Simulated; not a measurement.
## BiBr3 monolayer in a perpendicular field

What dipole does a perpendicular field induce in the BiBr3 monolayer, and does the gap follow? A positive field points along +c.

Program: an electronic-structure code. Level of theory: plane-wave DFT, PBE-D3(BJ), built-in PAW. Results are calculated unless marked as measured.

## Step 1: Set-up

The cell holds 8 atoms: 6 Br and 2 Bi. Cell: a = 6.641 Å, b = 6.641 Å, c = 37.028 Å, α = 90.0°, β = 90.0°, γ = 120.0°. Vacuum lies along c.

## Step 2: Relaxing the slab

The starting cell is a guess, so the in-plane lattice and the atoms are relaxed first, with the slab cut off from its images along the normal.

File input.yaml:

```yaml
crystal:
  lattice:
    - [6.641, 0.0, 0.0]
    - [-3.3205, 5.7512747065, 0.0]
    - [0.0, 0.0, 37.0282960015]
  atoms:
    - { symbol: Br, position: [0.64, 0.0, 0.4591083532] }
    - { symbol: Br, position: [0.0, 0.64, 0.4591083532] }
    - { symbol: Br, position: [0.36, 0.36, 0.4591083532] }
    - { symbol: Bi, position: [0.3333333333, 0.6666666667, 0.5] }
    - { symbol: Bi, position: [0.6666666667, 0.3333333333, 0.5] }
    - { symbol: Br, position: [0.36, 0.0, 0.5408916468] }
    - { symbol: Br, position: [0.0, 0.36, 0.5408916468] }
    - { symbol: Br, position: [0.64, 0.64, 0.5408916468] }
  periodic: [true, true, false]
kpoints:
  mp_grid: { grid: [6, 6, 1] }
hamiltonian:
  xc: pbe
  dispersion: d3bj
scf:
  occupations: { method: fermi_dirac, width: 0.05 }
  convergence: { dr2_threshold: 1.0e-09 }
relax:
  f_tol: 0.004
  max_steps: 90
  cell: {}
output:
  write_potential: true
  write_density: true
  volumetric_format: npy
```

Run with:

```sh
> dft run input.yaml --threads 4 --pin off --max-ram 6144MiB --backend cpu --events-out ev --progress --plain --runs-dir out
```

Numbers of over 12 decimals in the logs are rounded to 6 here.

What it wrote:

```text
Warning: relax.cell: scf.convergence.dr2_threshold = 1e-9 eV is looser than the 4.7131878842e-10 eV advised for a relaxation that steers and ends on the stress (1e-10 eV for each atom of the cell: 8, times the square of relax.cell.stress_2d_tol = 0.05 N/m over 13.0 Å (the atoms' height at the walk's start and 5 Å past either face), 3.838e-2 GPa, over a crystal's default 0.05). What an SCF threshold leaves in a stress goes as its square root, and in the free energy as the threshold itself, and one threshold admits the most on a small cell: [figures from the program's tests cut] Set scf.convergence.dr2_threshold to 4.7131878842e-10 eV or tighter. [rest of the remark cut]
Engine: dft, aarch64-unknown-linux-gnu
Pseudopotentials: kind: paw
Pseudopotential: Br, paw, valence charge 7, recommended cutoff 420 eV (normal), Br.paw
Pseudopotential: Bi, paw, valence charge 15, recommended cutoff 420 eV (normal), Bi.paw
Functional definition: PBE
  parameter kappa = 0.804
  parameter beta = 0.066725
  exchange = pbe_x(kappa = kappa, mu = beta*pi^2/3)
  correlation = pbe_c(beta = beta)
Crystal: 8 atoms, lattice volume = 1414.267 Å³
Basis set: ecut = 420 eV, 27591 PW (Γ), exchange–correlation on 90×90×500 points (8 copies of the dense FFT grid, shifted against one another)
Bands: 44, of which v1, the nominal top of the filled ones, is band 36 counted from 1 (35 counted from 0)
Symmetry: 12 space group operations
Space group: P-31m (ITA 162), of the structure as read, at distance tolerance 1.1e-4 Å
k-points: 7 of 36
Non-local potential: Br, projectors of the file, l = 0: 2, l = 1: 2, l = 2: 2
Non-local potential: Bi, projectors of the file, l = 0: 2, l = 1: 2, l = 2: 2, l = 3: 2
PAW form: soft (Blöchl's): semilocal exchange-correlation on the pseudo side does not see the compensation charge
PAW one-centre angular grid: Br, 110 points (default); XC on 64 Gauss nodes
PAW one-centre angular grid: Bi, 590 points (default); XC on 64 Gauss nodes
Initial density: superposition of atomic densities (neutral atoms: chi_scale 0, normalization atom), corrected by the library's trained network
Initial wavefunctions: pseudopotential atomic-orbital guess
Functional: x = pbe(κ = 0.804, μ = 0.219515), c = pbe(β = 0.066725)
SCF iter   1: F=—  HF=-41496.048492 eV  |F-HF|=—  |Δ(HF+E_count)|=         —  Δρ=6.66e-4  dr2=1.12e-2  ethr=1.77e-3  ⟨swp⟩=19.4  Hψ=2332  notcnv=0
preconditioner: auto → Resta (q_TF=auto, 1.661 Å⁻¹)  ε∞=1.4  [insulator: Δε(μ)=3.063 eV  Ē_g=10.717 eV  σ=0.050 eV  W_gap=1.00  n_scr=108 (ndim 8)  ℏωp=7.1 eV  f_vac=0.806  D(μ)=0.00/eV (n_scr^D=0)  ε∞_Penn≈1.4  vacuum switching on, ρ_ref=8.3e-3 e/Å³]
SCF iter   2: F=—  HF=-41496.052228 eV  |F-HF|=—  |Δ(HF+E_count)|=   3.74e-3  Δρ=2.97e-4  dr2=1.15e-3  ethr=1.55e-5  ⟨swp⟩=3.7  Hψ=900  notcnv=0  defer=17
SCF iter   3: F=—  HF=-41496.052558 eV  |F-HF|=—  |Δ(HF+E_count)|=   3.31e-4  Δρ=1.33e-4  dr2=2.60e-4  ethr=1.59e-6  ⟨swp⟩=3.3  Hψ=642  notcnv=0  defer=17
SCF iter   4: F=—  HF=-41496.052791 eV  |F-HF|=—  |Δ(HF+E_count)|=   2.33e-4  Δρ=2.74e-5  dr2=1.44e-5  ethr=3.62e-7  ⟨swp⟩=2.4  Hψ=445  notcnv=0  defer=17
SCF iter   5: F=—  HF=-41496.052851 eV  |F-HF|=—  |Δ(HF+E_count)|=   6.04e-5  Δρ=8.98e-6  dr2=7.50e-7  ethr=2.01e-8  ⟨swp⟩=3.6  Hψ=648  notcnv=0  defer=17
SCF iter   6: F=—  HF=-41496.052589 eV  |F-HF|=—  |Δ(HF+E_count)|=   2.62e-4  Δρ=1.53e-6  dr2=3.49e-8  ethr=1.04e-9  ⟨swp⟩=2.7  Hψ=590  notcnv=0  defer=17
SCF iter   7: F=—  HF=-41496.052589 eV  |F-HF|=—  |Δ(HF+E_count)|=   6.56e-8  Δρ=4.00e-7  dr2=2.93e-9  ethr=4.85e-11  ⟨swp⟩=2.7  Hψ=609  notcnv=0  defer=17
SCF iter   8: F=-41496.052589 eV  HF=-41496.052589 eV  |F-HF|=1.88e-9  |Δ(HF+E_count)|=   1.30e-8  Δρ=8.26e-8  dr2=9.97e-11  ethr=1.39e-12  ⟨swp⟩=12.3  Hψ=2642  notcnv=0
SCF 1 converged in 8 iterations: F = -41496.052589 eV  dr2 = 9.97e-11
  greatest PAW one-centre occupation: 0.991 electrons in one spin orbital (limit 2), on the Bi atom at site 4 (counted from 0), in its partial waves of l = 2
relax step   1: F+E_penalty+E_count = -41496.05258937 eV  Δ(F+E_penalty+E_count) = +0.000e0 eV  max|allowed force component| = 2.941e0 eV/Å  Δτ_max = 0.0000 Å  P = +11.487 N/m  Ω = 1414.267 Å³  fix = [c, alpha, beta]  reactions: c +0.000 N/m  (8 SCF iters, accepted)
Crystal: 8 atoms, lattice volume = 1448.447 Å³
Basis set: ecut = 420 eV, 28383 PW (Γ), exchange–correlation on 90×90×500 points (8 copies of the dense FFT grid, shifted against one another)
Initial density: handed on by an earlier stage of this run
Initial wavefunctions: those handed on with the density
iter 1 solved again at ethr=4.60e-4 eV; its pass at ethr=3.10e-3 eV (dr2=3.31e-1 eV) is discarded
SCF iter   1: F=—  HF=-41499.149733 eV  |F-HF|=—  |Δ(HF+E_count)|=         —  Δρ=2.68e-3  dr2=3.29e-1  ethr=4.60e-4  ⟨swp⟩=2.7  Hψ=1979  notcnv=0  defer=1
preconditioner: auto → Resta (q_TF=auto, 1.654 Å⁻¹)  ε∞=1.5  [insulator: Δε(μ)=3.281 eV  Ē_g=10.013 eV  σ=0.050 eV  W_gap=1.00  n_scr=108 (ndim 8)  ℏωp=7.0 eV  f_vac=0.798  D(μ)=0.00/eV (n_scr^D=0)  ε∞_Penn≈1.5  vacuum switching on, ρ_ref=7.3e-3 e/Å³]
SCF iter   2: F=—  HF=-41499.071968 eV  |F-HF|=—  |Δ(HF+E_count)|=   7.78e-2  Δρ=1.23e-3  dr2=5.01e-2  ethr=4.57e-4  ⟨swp⟩=4.1  Hψ=612  notcnv=0  defer=2
SCF iter   3: F=—  HF=-41499.061780 eV  |F-HF|=—  |Δ(HF+E_count)|=   1.02e-2  Δρ=6.37e-4  dr2=4.82e-3  ethr=6.96e-5  ⟨swp⟩=2.9  Hψ=582  notcnv=0  defer=4
SCF iter   4: F=—  HF=-41499.061688 eV  |F-HF|=—  |Δ(HF+E_count)|=   9.11e-5  Δρ=1.41e-4  dr2=2.48e-4  ethr=6.70e-6  ⟨swp⟩=2.9  Hψ=608  notcnv=0  defer=4
SCF iter   5: F=—  HF=-41499.061712 eV  |F-HF|=—  |Δ(HF+E_count)|=   2.38e-5  Δρ=3.86e-5  dr2=1.57e-5  ethr=3.45e-7  ⟨swp⟩=3.0  Hψ=623  notcnv=0  defer=4
SCF iter   6: F=—  HF=-41499.061729 eV  |F-HF|=—  |Δ(HF+E_count)|=   1.69e-5  Δρ=8.48e-6  dr2=1.07e-6  ethr=2.18e-8  ⟨swp⟩=2.6  Hψ=539  notcnv=0  defer=4
SCF iter   7: F=—  HF=-41499.061468 eV  |F-HF|=—  |Δ(HF+E_count)|=   2.61e-4  Δρ=1.95e-6  dr2=4.15e-8  ethr=1.48e-9  ⟨swp⟩=3.0  Hψ=624  notcnv=0  defer=4
SCF iter   8: F=—  HF=-41499.061468 eV  |F-HF|=—  |Δ(HF+E_count)|=   4.73e-8  Δρ=4.60e-7  dr2=2.93e-9  ethr=5.77e-11  ⟨swp⟩=2.6  Hψ=613  notcnv=0  defer=4
SCF iter   9: F=-41499.061468 eV  HF=-41499.061468 eV  |F-HF|=1.46e-11  |Δ(HF+E_count)|=   2.96e-9  Δρ=1.04e-7  dr2=1.41e-10  ethr=1.39e-12  ⟨swp⟩=11.3  Hψ=2493  notcnv=0
SCF 2 converged in 9 iterations: F = -41499.061468 eV  dr2 = 1.41e-10
[...]
relax step   3: F+E_penalty+E_count = -41499.57687820 eV  Δ(F+E_penalty+E_count) = -5.154e-1 eV  max|allowed force component| = 2.324e-1 eV/Å  Δτ_max = 0.1022 Å  P = +1.469 N/m  Ω = 1518.164 Å³  energy of the carried Pulay correction = -2.875e-3 eV  fix = [c, alpha, beta]  reactions: c +0.000 N/m  (8 SCF iters, accepted)
[...]
relax step   4: F+E_penalty+E_count = -41499.67954998 eV  Δ(F+E_penalty+E_count) = -1.027e-1 eV  max|allowed force component| = 8.185e-3 eV/Å  Δτ_max = 0.0704 Å  P = +0.375 N/m  Ω = 1587.529 Å³  energy of the carried Pulay correction = -4.684e-3 eV  fix = [c, alpha, beta]  reactions: c +0.000 N/m  (8 SCF iters, accepted)
[...]
relax step   5: F+E_penalty+E_count = -41499.69273173 eV  Δ(F+E_penalty+E_count) = -1.318e-2 eV  max|allowed force component| = 3.261e-2 eV/Å  Δτ_max = 0.0174 Å  P = +0.028 N/m  Ω = 1623.851 Å³  energy of the carried Pulay correction = -5.599e-3 eV  fix = [c, alpha, beta]  reactions: c +0.000 N/m  (7 SCF iters, accepted)
[...]
relax step   6: F+E_penalty+E_count = -41499.69521991 eV  Δ(F+E_penalty+E_count) = -2.488e-3 eV  max|allowed force component| = 1.123e-2 eV/Å  Δτ_max = 0.0215 Å  P = +0.051 N/m  Ω = 1641.601 Å³  energy of the carried Pulay correction = -6.038e-3 eV  fix = [c, alpha, beta]  reactions: c +0.000 N/m  (7 SCF iters, accepted)
[...]
relax step   7: F+E_penalty+E_count = -41499.69529698 eV  Δ(F+E_penalty+E_count) = -7.707e-5 eV  max|allowed force component| = 6.449e-4 eV/Å  Δτ_max = 0.0026 Å  P = +0.004 N/m  Ω = 1644.693 Å³  energy of the carried Pulay correction = -6.114e-3 eV  fix = [c, alpha, beta]  reactions: c +0.000 N/m  (6 SCF iters, accepted)
Basis set: ecut = 420 eV, 32061 PW (Γ), exchange–correlation on 96×96×500 points (8 copies of the dense FFT grid, shifted against one another)
Initial wavefunctions: pseudopotential atomic-orbital guess (no wavefunctions were taken with the density)
iter 1 solved again at ethr=1.18e-6 eV; its pass at ethr=3.10e-3 eV (dr2=8.51e-4 eV) is discarded
SCF iter   1: F=—  HF=-41499.673509 eV  |F-HF|=—  |Δ(HF+E_count)|=         —  Δρ=2.51e-4  dr2=2.92e-5  ethr=1.18e-6  ⟨swp⟩=4.4  Hψ=3143  notcnv=0
preconditioner: auto → Resta (q_TF=auto, 1.620 Å⁻¹)  ε∞=1.5  [insulator: Δε(μ)=2.979 eV  Ē_g=9.382 eV  σ=0.050 eV  W_gap=1.00  n_scr=108 (ndim 8)  ℏωp=6.6 eV  f_vac=0.800  D(μ)=0.00/eV (n_scr^D=0)  ε∞_Penn≈1.5  vacuum switching on, ρ_ref=6.4e-3 e/Å³]
SCF iter   2: F=—  HF=-41499.691619 eV  |F-HF|=—  |Δ(HF+E_count)|=   1.81e-2  Δρ=1.25e-4  dr2=8.82e-6  ethr=4.06e-8  ⟨swp⟩=3.3  Hψ=722  notcnv=0
SCF iter   3: F=—  HF=-41499.698562 eV  |F-HF|=—  |Δ(HF+E_count)|=   6.94e-3  Δρ=3.39e-5  dr2=3.23e-6  ethr=1.23e-8  ⟨swp⟩=2.3  Hψ=540  notcnv=0
SCF iter   4: F=—  HF=-41499.699373 eV  |F-HF|=—  |Δ(HF+E_count)|=   8.11e-4  Δρ=4.00e-6  dr2=3.82e-8  ethr=4.49e-9  ⟨swp⟩=2.1  Hψ=496  notcnv=0
SCF iter   5: F=—  HF=-41499.699398 eV  |F-HF|=—  |Δ(HF+E_count)|=   2.55e-5  Δρ=4.98e-7  dr2=2.55e-9  ethr=5.30e-11  ⟨swp⟩=2.9  Hψ=660  notcnv=0
SCF iter   6: F=-41499.699399 eV  HF=-41499.699399 eV  |F-HF|=2.10e-9  |Δ(HF+E_count)|=   4.23e-7  Δρ=1.23e-7  dr2=4.39e-10  ethr=1.39e-12  ⟨swp⟩=21.7  Hψ=2733  notcnv=0
SCF 8 converged in 6 iterations: F = -41499.699399 eV  dr2 = 4.39e-10
relax step   8: F+E_penalty+E_count = -41499.69939860 eV  Δ(F+E_penalty+E_count) = -4.102e-3 eV  max|allowed force component| = 1.038e-3 eV/Å  Δτ_max = 0.0000 Å  P = +0.008 N/m  Ω = 1644.693 Å³  fix = [c, alpha, beta]  reactions: c +0.000 N/m  stress off target by 8.21e-3 N/m on what of the cell is left free  SCF on the basis re-selected at this cell (its energy is not comparable with the rows above)  (6 SCF iters)
basis re-selected at this cell: Δ(F+E_penalty+E_count) = -4.102e-3 eV, ΔP = +0.004 N/m vs the last step (what re-selecting the basis moved, of the pressure what is left beyond the Pulay correction that the steps carried, after the strain that the cell walked since its last selection, with what the two solves' SCF thresholds leave and, on support functions, any second-order correction that the steps lacked; it is no measure of the basis error at this ecutwfc). The dense FFT grid was sized anew with the basis: this SCF ran on 48×48×250 points, the steps before it on 45×45×250, so part of this shift can come from that change (see relax.cell in the input reference). [rest of the remark cut]
WARN: The output density's exchange-correlation potential varies sharply where the density is thin. Do not read a vacuum level from v_tot or v_xc, or from such a field of the output density. On a cell that repeats whose density bears no net charge and no dipole along the vacuum's axis use v_es (v_loc + v_h of the components); under efield.dipole_correction with no amplitude use v_es + v_field, which holds any externa [...]
SCF converged after 6 iterations
Free energy (F): -41499.699399 eV
Harris-Foulkes:  -41499.699399 eV  (|F-HF|=2.10e-9)
Internal energy: -41499.699399 eV  (E = F + TS)
E sigma→0 (E₀):  -41499.699399 eV
Fermi energy:    -5.604999 eV
--- Per-component energies (eV) ---
  E_band       = -1202.437640
  E_kinetic    = 1396.115676
  E_local      = -86150.510865  (includes V_loc(G=0)·N_el)
  E_nonlocal   = 1547.410898
  E_hartree    = 41776.061325
  E_xc         = -1887.249194
  E_vxc        = -906.089741  (∫ρ·V_xc dr)
  E_paw        = -34805.371062  (= ΣΔE_a)
  E_vpaw       = -641.485138  (= ΣTr[D̂ρ^β])
  E_aug_tail   = -0.000880  (compensation charges beyond the density's cutoff)
  E_ewald      = 36625.261468
  E_disp       = -1.416764  (pairwise vdW)
  E_smearing   = -0.000000  (= −TS)
  E_closure    = -0.000000  (closes the sum)
  Σ components = -41499.699399   (vs F -41499.699399, Δ=0.00e0)
--- Forces (eV/Å), atoms counted from 1 ---
  atom   1  Br    -0.00051209    -0.00000000     0.00103817
  atom   2  Br     0.00025604    -0.00044348     0.00103817
  atom   3  Br     0.00025604     0.00044348     0.00103817
  atom   4  Bi     0.00000000    -0.00000000     0.00000000
  atom   5  Bi     0.00000000     0.00000000    -0.00000000
  atom   6  Br     0.00051209     0.00000000    -0.00103817
  atom   7  Br    -0.00025604     0.00044348    -0.00103817
  atom   8  Br    -0.00025604    -0.00044348    -0.00103817
  max |Σ_I F_I| component: 5.64e-18 eV/Å
--- 2D stress c σ (N/m, compression-positive) ---
        0.008206      -0.000000       0.000000
        0.000000       0.008206       0.000000
        0.000000       0.000000       0.000000
  P = ½ c Tr σ = 0.0082 N/m
--- Band table (eV; the first three rows and the last of 7) ---
  k-point 0: bands = [... 32 lower, -7.5387, -7.5387, -7.3623, -7.3176, -4.1883, -3.4633, -3.4633, -3.0393, ... 4 higher]
  k-point 1: bands = [... 32 lower, -7.5885, -7.5687, -7.2690, -7.2095, -4.0102, -3.4946, -3.4387, -3.0877, ... 4 higher]
  k-point 2: bands = [... 32 lower, -7.6624, -7.6105, -7.2726, -7.1670, -3.7993, -3.4527, -3.4423, -3.0828, ... 4 higher]
  k-point 6: bands = [... 32 lower, -7.5414, -7.5414, -7.3417, -7.3417, -3.7634, -3.7634, -3.4112, -3.0648, ... 4 higher]
--- Relaxed structure (7 steps of the walk, 7 accepted, 1 SCFs on fresh bases) ---
  F+E_penalty+E_count = -41499.69939860 eV   max|allowed force component| = 1.038e-3 eV/Å   (the final SCF, on the basis selected at the relaxed cell)
  cell:  # Å, volume = 1644.6930 Å³
    - [7.161603, 0, 0]
    - [-3.580801, 6.202130, 0]
    - [0, 0, 37.0282960015]
  atoms:
    - { symbol: Br, position: [0.656892, -1.0556846048476421e-18, 0.454702] }
    - { symbol: Br, position: [1.1102230246251565e-16, 0.656892, 0.454702] }
    - { symbol: Br, position: [0.343108, 0.343108, 0.454702] }
    - { symbol: Bi, position: [0.333333, 0.666667, 0.5] }
    - { symbol: Bi, position: [0.666667, 0.333333, 0.5] }
    - { symbol: Br, position: [0.343108, -1.0556846048476429e-18, 0.545298] }
    - { symbol: Br, position: [2.7755575615628914e-17, 0.343108, 0.545298] }
    - { symbol: Br, position: [0.656892, 0.656892, 0.545298] }
```

Elapsed: 53 s, on 4 threads of Arm Neoverse V2, shared host; peak memory 2.3 GiB; 3.5 min of CPU time.

The steps of the relaxation:

| step | energy less that of the first step (eV) | largest force component (eV/Å) | volume (Å³) |
| --- | --- | --- | --- |
| 1 | 0.0000 | 2.9409 | 1414.27 |
| 2 | -3.0089 | 0.8332 | 1448.45 |
| 3 | -3.5243 | 0.2324 | 1518.16 |
| 4 | -3.6270 | 0.0082 | 1587.53 |
| 5 | -3.6401 | 0.0326 | 1623.85 |
| 6 | -3.6426 | 0.0112 | 1641.60 |
| 7 | -3.6427 | 0.0006 | 1644.69 |
| 8* | -3.6468 | 0.0010 | 1644.69 |

Relaxation steps marked * repeat the geometry before them on a plane-wave basis chosen anew for their cell, so energy and pressure can jump there.

Forces are held to the 12 operations that the run works with; a distortion that breaks them can't arise in this run.

| cell as run | before | after | change |
| --- | --- | --- | --- |
| a (Å) | 6.641 | 7.162 | +7.8 % |
| b (Å) | 6.641 | 7.162 | +7.8 % |

The atoms that moved most (Å, along periodic axes as changes of fractional coordinates times the final cell, across vacuum about the mean position):

| atom | dx | dy | dz | length |
| --- | --- | --- | --- | --- |
| Br8 | 0.060 | 0.105 | 0.163 | 0.203 |
| Br7 | 0.060 | -0.105 | 0.163 | 0.203 |
| Br6 | -0.121 | 0.000 | 0.163 | 0.203 |
| Br2 | -0.060 | 0.105 | -0.163 | 0.203 |
| Br3 | -0.060 | -0.105 | -0.163 | 0.203 |
| Br1 | 0.121 | 0.000 | -0.163 | 0.203 |

Numbers from this step:

- gap on the k-mesh: 2.979 eV

The lattice constant a goes from 6.641 to 7.162 Å.

(Continued in part 2 of 2.)

[Logs are printed without paths, hosts, clocks, repeated set-up lines and the standing remarks that a program may print on its own settings, such as how far it seeks lower states.]

[Hosts, paths, dates, database ids (printed as entryN), source tags and the programs' standing remarks are cut or masked in the printed files.]

[Maps of the electrostatic potential energy from the program leave out the sawtooth potential of an applied field or a dipole correction, so their vacuum need not be flat; planar profiles and work functions include it.]
